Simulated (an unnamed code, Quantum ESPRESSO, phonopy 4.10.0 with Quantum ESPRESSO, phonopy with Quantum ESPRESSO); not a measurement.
Records of electronic-structure calculations.

```xyz
4
Lattice="5.601 0.000 0.000 0.000 5.601 0.000 0.000 0.000 5.601" Properties=species:S:1:pos:R:3 pbc="T T T" subject="Sr3Nb (Pm-3m): what a setting does to phonons from forces" method="DFT PBE, scalar-relativistic, plane waves, PseudoDojo norm-conserving pseudopotentials (and 1 further level or step)" program="unnamed code, Quantum ESPRESSO 7.5 and phonopy 4.10.0 with Quantum ESPRESSO 7.5" settings_of_one_run="X PBE, P PseudoDojo norm-conserving, cutoff 74 Ry, smearing width 0.00735 Ry, 3×3×3 k-mesh, 1×1×1 supercell, displacement 0.02 Å, n displaced cells 2" notes="The structure was built from a prototype and need not be the compound’s stable phase. No row of the table has an imaginary mode at the zone centre; other wavevectors were not solved. These are harmonic frequencies in the cell as listed, which was not relaxed: anharmonic shifts and linewidths are left out, and soft modes can hang on that cell. In a metal the frequencies hang on the k mesh and the smearing, most of all near Kohn anomalies. The runs are without spin polarisation, although the cell has an odd electron count or an open d or f shell, so a magnetic state was not tested." highest_and_lowest_optical_mode_quantum_espresso_pbe_pseudodojo_74_k_3x3x3="119 and 57 cm⁻¹" highest_and_lowest_optical_mode_quantum_espresso_pbe_pseudodojo_74_k_4x4x4="118 and 59 cm⁻¹" highest_and_lowest_optical_mode_quantum_espresso_pbe_pseudodojo_74_k_6x6x6="119 and 58 cm⁻¹" highest_and_lowest_optical_mode_quantum_espresso_pbe_pseudodojo_74_k_8x8x8="119 and 57 cm⁻¹" highest_optical_zone_centre_mode_no_lo_to_term_first_level="119.3 cm⁻¹"
Nb    0.000    0.000    0.000
Sr    0.000    2.800    2.800
Sr    2.800    0.000    2.800
Sr    2.800    2.800    0.000
```

Wall times in the study that this comes from, which may hold more runs than are used here (PBE, Sr3Nb, 4 atoms), all on 4 threads of Arm Neoverse V2, shared host:

| program | run | k-mesh | cutoff | supercell | wall time |
| --- | --- | --- | --- | --- | --- |
| unnamed code | SCF | 4×4×4 | 420 eV | – | 1.1 s |

[Host names and launcher messages were left out of these logs when they were recorded.]

[Logs are printed without paths, hosts, clocks, repeated set-up lines and the standing remarks that a program may print on its own settings, such as how far it seeks lower states.]

[Hosts, paths, dates, database ids (printed as entryN), source tags and the programs' standing remarks are cut or masked in the printed files.]
